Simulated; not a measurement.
# 2H-MoSSe bilayer (2H stacking) in a perpendicular field, part 2 of 3

Aim: how the 2H-MoSSe bilayer (2H stacking) screens a field along its normal, and what the field does to its bands. A positive field points along +c.

Plane-wave DFT, PBE-D3(BJ), built-in PAW.

So far. Step 2 (Relaxing the slab): The lattice constant a goes from 3.250 to 3.214 Å.

## Step 3: Atoms held, field 0, start network

A sawtooth potential applies the field, turning back in the middle of the vacuum. With the dipole correction the typed value is the field outside the slab. The induced dipole is small, so the SCF threshold is tight.

The cell differs from the one that the last finished run ended in (c 50.636 → 27.458 Å).

The input, input.yaml:

```yaml
crystal:
  lattice:
    - [3.2142298396, 0.0, 0.0]
    - [-1.6071149198, 2.7836046947, 0.0]
    - [0.0, 0.0, 27.4580290961]
  atoms:
    - { symbol: Se, position: [0.3333333333, 0.6666666667, 0.3277729792] }
    - { symbol: Mo, position: [0.0, 0.0, 0.3900339559] }
    - { symbol: S, position: [0.3333333333, 0.6666666667, 0.4458576615] }
    - { symbol: Se, position: [0.0, 0.0, 0.5541185929] }
    - { symbol: Mo, position: [0.3333333333, 0.6666666667, 0.616359512] }
    - { symbol: S, position: [0.0, 0.0, 0.6722270208] }
kpoints:
  mp_grid: { grid: [18, 18, 1] }
  band_path:
    path: [[0, 0, 0], [0.5, 0, 0], [0.33333333, 0.33333333, 0], [0, 0, 0]]
    npoints: 16
hamiltonian:
  xc: pbe
  dispersion: d3bj
scf:
  occupations: { method: fermi_dirac, width: 0.02585 }
  convergence: { dr2_threshold: 1.0e-10 }
efield:
  axis: 3
  dipole_correction: true
  ramp_position: 0.97
  ramp_width: 0.06
  amplitude: 0
output:
  dos: { projected: true, e_range: [-6, 5] }
  write_potential: true
  write_density: true
  volumetric_format: npy
  elf: true
```

On the command line:

```
$ dft run input.yaml --threads 2 --pin off --max-ram 3072MiB --backend cpu --events-out ev --progress --plain --runs-dir out
```

Numbers of over 12 decimals in the logs are rounded to 6 here.

What it wrote:

```text
[...]
Crystal: 6 atoms, lattice volume = 245.671 Å³
Basis set: ecut = 420 eV, 4867 PW (Γ)
Bands: 44, of which v1, the nominal top of the filled ones, is band 36 counted from 1 (35 counted from 0)
Symmetry: 6 space group operations
[...]
k-points: 37 of 324 (time reversal used)
[...]
SCF iter   1: F=—  HF=-22661.275025 eV  |F-HF|=—  |Δ(HF+E_count)|=         —  Δρ=4.49e-3  dr2=2.12e-1  ethr=1.77e-3  p=-0.079 e·Å  D=-5.85e-2 V/Å  ΔV_dip=1.61 eV  dr2_dipole=2.25e-2  V_vac-E_F(+/−)=5.39/3.79 eV  ⟨swp⟩=10.6  Hψ=7501  notcnv=0  defer=6
efield: sawtooth ramp at fractional position 0.9700 (set: `efield.ramp_position`, or a place that a band, a saddle search or an elastic batch's reference lends), width 0.0600; the density the first Hamiltonian is built on has a dipole p = -0.079 e·Å; the dipole correction subtracts the counter field D = -5.85e-2 V/Å, which shifts the + side's vacuum level by +1.61 eV against the − side's; the planar-averaged density in the ramp window peaks in size at 2.4e-5 e/Å³
[...]
SCF iter   2: F=—  HF=-22661.273783 eV  |F-HF|=—  |Δ(HF+E_count)|=   1.24e-3  Δρ=3.05e-3  dr2=1.08e-1  ethr=2.95e-4  p=-0.048 e·Å  D=-3.54e-2 V/Å  ΔV_dip=0.97 eV  dr2_dipole=2.49e-2  V_vac-E_F(+/−)=5.29/4.32 eV  ⟨swp⟩=3.1  Hψ=2619  notcnv=0  defer=87
[...]
SCF iter  14: F=-22661.267109 eV  HF=-22661.267109 eV  |F-HF|=1.46e-11  |Δ(HF+E_count)|=  2.55e-11  Δρ=4.68e-8  dr2=1.31e-11  ethr=1.00e-12  p=-0.069 e·Å  D=-5.12e-2 V/Å  ΔV_dip=1.41 eV  dr2_dipole=5.08e-13  V_vac-E_F(+/−)=5.43/4.03 eV  ⟨swp⟩=2.0  Hψ=3034  notcnv=0
SCF 1 converged in 14 iterations: F = -22661.267109 eV  dr2 = 1.31e-11
[...]
NSCF: frozen V_eff on 49 k-points
efield: sawtooth ramp at fractional position 0.9700 (kept from the solve that this one continues, or follows in the run), width 0.0600; the density the first Hamiltonian is built on has a dipole p = -0.069 e·Å; the dipole correction subtracts the counter field D = -5.12e-2 V/Å, which shifts the + side's vacuum level by +1.41 eV against the − side's; the planar-averaged density in the ramp window peaks in size at 9.5e-6 e/Å³
WARN: The output density's exchange-correlation potential varies sharply where the density is thin. Do not read a vacuum level from v_tot or v_xc, or from such a field of the output density. On a cell that repeats whose density bears no net charge and no dipole along the vacuum's axis use v_es (v_loc + v_h of the components); under efield.dipole_correction with no amplitude use v_es + v_field, which holds any externa [...]
SCF converged after 14 iterations
Free energy (F): -22661.267109 eV
[...]
Internal energy: -22661.267109 eV  (E = F + TS)
E sigma→0 (E₀):  -22661.267109 eV
Fermi energy:    3.070099 eV
Dipole field:    D = -0.051172 V/Å  (p = -0.069474 e·Å, saw-weighted, corrected)
Work function:   Φ+ = 5.4310 eV   Φ− = 4.0259 eV
Levels:          The Fermi level and band energies are counted from a zero that moves with the ramp; work functions are not
[...]
--- Band table (eV; the first three rows and the last of 37) ---
  k-point 0: bands = [... 32 lower, 1.3580, 1.3580, 2.0356, 2.6592, 4.7196, 4.7196, 5.0779, 5.0779, ... 4 higher]
  k-point 1: bands = [... 32 lower, 1.2924, 1.3470, 2.0608, 2.6053, 4.6528, 4.7685, 4.8848, 5.0388, ... 4 higher]
  k-point 2: bands = [... 32 lower, 1.1311, 1.3192, 2.0394, 2.4421, 4.4014, 4.6026, 4.7460, 5.0817, ... 4 higher]
  k-point 36: bands = [... 32 lower, -0.1280, 0.3639, 1.8459, 2.4881, 3.5363, 4.1804, 4.5289, 5.2284, ... 4 higher]
```

Run time: 73 s. Hardware: 2 threads of AMD EPYC (Zen 3), shared host; peak memory 0.76 GiB.

Numbers from this step:

```yaml
dipole_along_the_normal: -0.06947 e·Å
gap_along_the_path: 0.8710 eV
smallest_direct_gap_along_the_path: 1.048 eV
step_between_the_vacuum_levels: 1.405 eV
ionisation_energy_upper_face: 5.842 eV
electron_affinity_upper_face: 4.971 eV
ionisation_energy_lower_face: 4.437 eV
gap_the_smaller_of_path_and_mesh: 0.8710 eV
```

Running mean over a fixed 2.7 Å (it still follows the layers) of the planar mean; the ramp of the sawtooth is left out. Electron's electrostatic potential energy less the Fermi level against z:

z (Å), electron's electrostatic potential energy less the Fermi level (eV) and a bar from the least value:
```
      3.5        4.0 ############################
      4.0        4.0 ############################
      4.5        4.0 ############################
      5.0        4.0 ############################
      5.5        4.0 ###########################
      6.0        4.0 ###########################
      6.5        3.8 ###########################
      7.0        3.0 ##########################
      7.5        1.3 #######################
      8.0       -0.6 ###################
      8.5       -2.6 ################
      9.0       -5.1 ###########
      9.5       -8.8 #####
     10.0      -10.8 #
     10.5      -11.1 #
     11.0      -11.5 
     11.5      -11.2 #
     12.0       -8.2 ######
     12.5       -4.3 #############
     13.0       -2.1 #################
     13.5       -1.1 ##################
     14.0       -0.7 ###################
     14.5       -1.4 ##################
     15.0       -3.3 ###############
     15.5       -6.6 #########
     16.0       -9.6 ###
     16.5      -10.4 ##
     17.0      -10.7 #
     17.5      -10.9 #
     18.0       -9.1 ####
     18.5       -5.1 ###########
     19.0       -1.9 #################
     19.5        0.5 #####################
     20.0        2.9 ##########################
     20.5        4.7 #############################
     21.0        5.3 ##############################
     21.5        5.4 ##############################
     22.0        5.4 ##############################
     22.5        5.4 ##############################
     23.0        5.4 ##############################
     23.5        5.4 ##############################
     24.0        5.4 ##############################
```

The density of states has structure finer than the step of the table below, so its rows give means over 0.25 eV, whole bins alone (the curve runs from -6 to 2.3 eV). Peaks (eV: height): -4.210: 11.3, -3.660: 9.60, -2.530: 9.88, -1.780: 8.99, 1.360: 10.9, 1.610: 10.3, 1.970: 11.6.

Table of density of states by energy, zero at the Fermi level of the run, which the smearing sets inside the gap; means over each step:

```
energy (eV)  density of states (states/eV a cell)
      -5.75                                  3.88
      -5.50                                  5.96
      -5.25                                  2.89
      -5.00                                  5.43
      -4.75                                  3.10
      -4.50                                  6.16
      -4.25                                  6.42
      -4.00                                  4.15
      -3.75                                  5.45
      -3.50                                  5.48
      -3.25                                  3.81
      -3.00                                  5.27
      -2.75                                  5.22
      -2.50                                  5.41
      -2.25                                  6.14
      -2.00                                  4.45
      -1.75                                  5.96
      -1.50                                  3.00
      -1.25                                  3.83
      -1.00                                  3.59
      -0.75                                  1.63
      -0.50                                 0.408
      -0.25                                     0
       0.00                                     0
       0.25                                     0
       0.50                                  1.52
       0.75                                  4.04
       1.00                                  3.53
       1.25                                  7.66
       1.50                                  6.31
       1.75                                  5.84
       2.00                                  7.48
```

Projected DOS per atom over height of the atomic layer and energy from the Fermi level. Layers: Se Mo S Se Mo S from below.

Ten even steps from '0' (0.00 states/eV) to '9' (2.89 states/eV), each cell a mean:
```
131293
142181
292150
271000
150000
000000
000000
000010
000152
020142
162321
131332
432423
433122
312122
132344
132122
233344
222111
334111
111344
111321
```
Columns: height of the atomic layer (Å) from 9 to 18.5 (not evenly spaced); rows upwards: energy from the Fermi level (eV) from -5.96 to 2.23.

Electronic bands along the path, in eV, zero at the Fermi level of the run, which the smearing sets inside the gap:

```
  point  band 33  band 34  band 35  band 36  band 37  band 38  band 39  band 40
      Γ    -1.71    -1.71    -1.03    -0.41     1.65     1.65     2.01     2.01
halfway    -2.09    -1.95    -1.79    -1.26     0.71     1.16     1.36     1.82
      M    -1.91    -1.88    -1.25    -1.22     0.98     1.36     1.62     2.05
halfway    -2.83    -2.49    -1.46    -0.81     0.85     1.47     1.68     1.97
      K    -3.20    -2.71    -1.22    -0.58     0.47     1.11     1.46     2.16
halfway    -2.33    -1.82    -1.74    -1.17     0.46     1.07     1.16     1.65
      Γ    -1.71    -1.71    -1.03    -0.41     1.65     1.65     2.01     2.01
```

ELF in the ca plane at fractional y = 0.667, with atoms of Se and S and Mo within 0.2 Å of it. It is the smooth field of the valence electrons, not physical close to the nuclei.

Ten even steps from '0' (0.00) to '9' (0.91), each cell a mean:
```
00000000000012234212321233100267777532257888
00000000000001233212321222100367777532357888
00000000001356777632223677630146776322235776
00000000014789877763137888982013443357633442
00000000136899733663247525995000122576763210
00000000136899733663247514995000122575673210
00000000024799877763237878983012343367742332
00000000001367777642224788741135665323325665
```
Columns run along c (16.0 Å, from fractional 0.13 to 0.71 of the cell), rows up along a (3.2 Å). Atoms in or near the plane, at fractional coordinates: Se at (0.33, 0.33), S at (0.45, 0.33), Mo at (0.62, 0.33).

Valence density in the ca plane at fractional y = 0.667, with atoms of Se and S and Mo within 0.2 Å of it. It is the smooth field of the valence electrons, not physical close to the nuclei.

Values in e/Å³, 5 rows by 16 columns, each cell a mean:
```
 0  0  0  0  0  0  0  1  0  0  0  0  0  0  0  0
 0  0  0  0  0  0  0  0  0  0  0  0  0  1  0  0
 0  0  0  0  0  7  2  0  1  1  0  0  0  4  2  0
 0  0  0  0  0 14  3  0  1  1  0  0  1  5  2  0
 0  0  0  0  0  1  1  0  1  1  0  0  0  1  1  0
```
Columns run along c (16.0 Å, from fractional 0.13 to 0.71 of the cell), rows up along a (3.2 Å). Atoms in or near the plane, at fractional coordinates: Se at (0.33, 0.33), S at (0.45, 0.33), Mo at (0.62, 0.33).

Electrostatic potential energy in the ca plane at fractional y = 0.667, with atoms of Se and S and Mo within 0.2 Å of it. With pseudopotentials it is smooth inside the atoms' cores, unlike the true potential.

Values in eV, 5 rows by 16 columns, each cell a mean:
```
  8   8   8   8   7   7   6   3  -7  -9   4   6   5  -7   1   2
  8   8   8   8   7   7   3  -4  -3  -4  -1   5   5  -2  -2  -7
  8   8   8   8   7   7  -7 -13  -3  -3 -30  -6   7   4 -19 -40
  8   8   8   8   7   7  -8  -9  -5  -4 -32 -10   7   5 -24 -43
  8   8   8   8   7   7  -1 -11  -2  -2 -12   2   6   1  -7 -21
```
Columns run along c (16.0 Å, from fractional 0.07 to 0.65 of the cell; values clipped at the 3rd and 97th percentile), rows up along a (3.2 Å). Atoms in or near the plane, at fractional coordinates: Se at (0.33, 0.33), S at (0.45, 0.33), Mo at (0.62, 0.33).

The gap is 0.87 eV, with the valence edge 5.84 eV and the conduction edge 4.97 eV under the upper vacuum level.

## Step 4: Single point, field 0.1 V/Å

input.yaml: that of step 3 with these lines changed.

```diff
@@ -26,7 +26,6 @@
   dipole_correction: true
-  ramp_position: 0.97
-  ramp_width: 0.06
-  amplitude: 0
+  ramp_position: 0.9545
+  ramp_width: 0.0856
+  amplitude: 0.1
 output:
-  dos: { projected: true, e_range: [-6, 5] }
   write_potential: true
@@ -34,2 +33 @@
   volumetric_format: npy
-  elf: true
```

What it wrote:

```text
[...]
Crystal: 6 atoms, lattice volume = 245.671 Å³
Basis set: ecut = 420 eV, 4867 PW (Γ)
Bands: 44, of which v1, the nominal top of the filled ones, is band 36 counted from 1 (35 counted from 0)
Symmetry: 6 space group operations
[...]
k-points: 37 of 324 (time reversal used)
[...]
k-point 0: bands = [... 32 lower, 1.3993, 1.3993, 2.0447, 2.6859, 4.6879, 4.6879, 5.0387, 5.0387, ... 4 higher]
  k-point 1: bands = [... 32 lower, 1.3335, 1.3776, 2.0725, 2.6337, 4.6199, 4.7378, 4.8451, 4.9986, ... 4 higher]
  k-point 2: bands = [... 32 lower, 1.1717, 1.3344, 2.0477, 2.4788, 4.3584, 4.5738, 4.7140, 5.0435, ... 4 higher]
  k-point 36: bands = [... 32 lower, -0.1273, 0.4058, 1.8103, 2.5287, 3.5008, 4.2219, 4.5028, 5.1919, ... 4 higher]
[key lines of the parts left out:]
SCF converged after 15 iterations
Free energy (F): -22661.262834 eV
Fermi energy:    3.067297 eV
Dipole field:    D = -0.011798 V/Å  (p = -0.016017 e·Å, saw-weighted, corrected)
```

Elapsed: 69 s, on 2 threads; peak memory 0.75 GiB; 2.3 min of CPU time.

The dipole is -0.0160 e·Å, 0.0535 e·Å from its value without field, and the gap 0.811 eV.

## Step 5: Atoms held, field -0.1 V/Å

input.yaml: that of step 4 with these lines changed.

```diff
@@ -28,3 +28,3 @@
   ramp_width: 0.0856
-  amplitude: 0.1
+  amplitude: -0.1
 output:
```

What it wrote:

```text
[...]
Crystal: 6 atoms, lattice volume = 245.671 Å³
Basis set: ecut = 420 eV, 4867 PW (Γ)
Bands: 44, of which v1, the nominal top of the filled ones, is band 36 counted from 1 (35 counted from 0)
Symmetry: 6 space group operations
[...]
k-points: 37 of 324 (time reversal used)
[...]
k-point 0: bands = [... 32 lower, 1.3232, 1.3232, 2.0312, 2.6427, 4.7585, 4.7585, 5.1242, 5.1242, ... 4 higher]
  k-point 1: bands = [... 32 lower, 1.2577, 1.3228, 2.0541, 2.5872, 4.6928, 4.8063, 4.9317, 5.0861, ... 4 higher]
  k-point 2: bands = [... 32 lower, 1.0971, 1.3102, 2.0367, 2.4155, 4.4512, 4.6382, 4.7850, 5.0901, ... 4 higher]
  k-point 36: bands = [... 32 lower, -0.1158, 0.3290, 1.8885, 2.4541, 3.5790, 4.1455, 4.5605, 5.2721, ... 4 higher]
[key lines of the parts left out:]
SCF converged after 15 iterations
Free energy (F): -22661.276728 eV
Fermi energy:    3.080811 eV
Dipole field:    D = -0.090514 V/Å  (p = -0.122887 e·Å, saw-weighted, corrected)
```

Wall time 64 s (2 threads); peak memory 0.75 GiB.

The dipole is -0.123 e·Å, -0.0534 e·Å from its value without field, and the gap 0.925 eV.

[end of part 2 of 3]

[Logs are printed without paths, hosts, clocks, repeated set-up lines and the standing remarks that a program may print on its own settings, such as how far it seeks lower states.]

[Hosts, paths, dates, database ids (printed as entryN), source tags and the programs' standing remarks are cut or masked in the printed files.]

[Maps of the electrostatic potential energy from the program leave out the sawtooth potential of an applied field or a dipole correction, so their vacuum need not be flat; planar profiles and work functions include it.]

[The density of states shown here was stored with 400 of the rows of the run's finer table, so its peaks can read low, often by over a quarter, or be missed, and its means over a window can be off by a tenth or more.]
